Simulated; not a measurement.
In doubt: masses and optical values from hybrid runs of this build are listed as unsure (in some of the runs), which bears on the screening that GW takes from such a start.

Consider ZrS2 (2H monolayer).

The cell holds 3 atoms: 1 Zr and 2 S. Its edges and angles: a = 3.525 Å, b = 3.525 Å, c = 29.500 Å, α = 90.0°, β = 90.0°, γ = 120.0°. Vacuum lies along c.

```xyz
3
Lattice="3.5252 0.0000 0.0000 -1.7626 3.0529 0.0000 0.0000 0.0000 29.5000" Properties=species:S:1:pos:R:3
Zr    0.0000    2.0353   14.7500
S     1.7626    1.0176   16.3170
S     1.7626    1.0176   13.1830
```

The structure was relaxed with PBEsol. The runs that relaxed it are not among those shown.

Gaps computed with an electronic-structure code without a self-energy: HSE06 1.80 eV, r2SCAN 1.28 eV and PBE0 2.51 eV.

Question: Estimate the G0W0@HSE06 gap with 6×6×1 mesh, 286 empty bands, screening to 54 eV, PAW set soft_1 files.

About 2.58 eV: on its mesh the run moves the gap from 1.89 eV by +0.78 eV, and the mesh misses the edges by 0.09 eV. Among the scalar-relativistic levels given, PBE0 is nearest (−0.07 eV). Bands and cutoff are finite, so the gap is not at the basis limit. The miss can reach some tenths of an eV and take either sign; the mesh is an error of its own. The mesh in the plane is coarse for a sheet; gap and any exciton binding can still move on denser ones. The many-body steps are scalar-relativistic: spin-orbit coupling is not in them.

Wall times in the study that this comes from, which may hold more runs than are used here (ZrS2, 3 atoms), all on 4 threads of Arm Neoverse V1, shared host:

| run | level | k-mesh | cutoff | empty bands | screening cutoff | frequencies | wall time |
| --- | --- | --- | --- | --- | --- | --- | --- |
| SCF and bands | HSE06 | 6×6×1 | 420 eV | – | – | – | 59 s |
| SCF and bands | r2SCAN | 9×9×1 | 500 eV | – | – | – | 7.8 s |
| G0W0 | HSE06 | 6×6×1 | 420 eV | 286 | 54 eV | contour deformation | 4.6 min |
| SCF and bands | PBE0 | 6×6×1 | 420 eV | – | – | – | 59 s |

[Paths, hosts, dates, memory and timing lines, banners, echoed tables and standing remarks are left out of the program output.]

[Logs are printed without paths, hosts, clocks, repeated set-up lines and the standing remarks that a program may print on its own settings, such as how far it seeks lower states.]

[Runs of the session that timed out or met a known fault of the program may be left out.]

[Cells called generated may have been cut or substituted from an entry of the Crystallography Open Database or the Materials Project.]

[Hosts, paths, dates, database ids (printed as entryN), source tags and the programs' standing remarks are cut or masked in the printed files.]
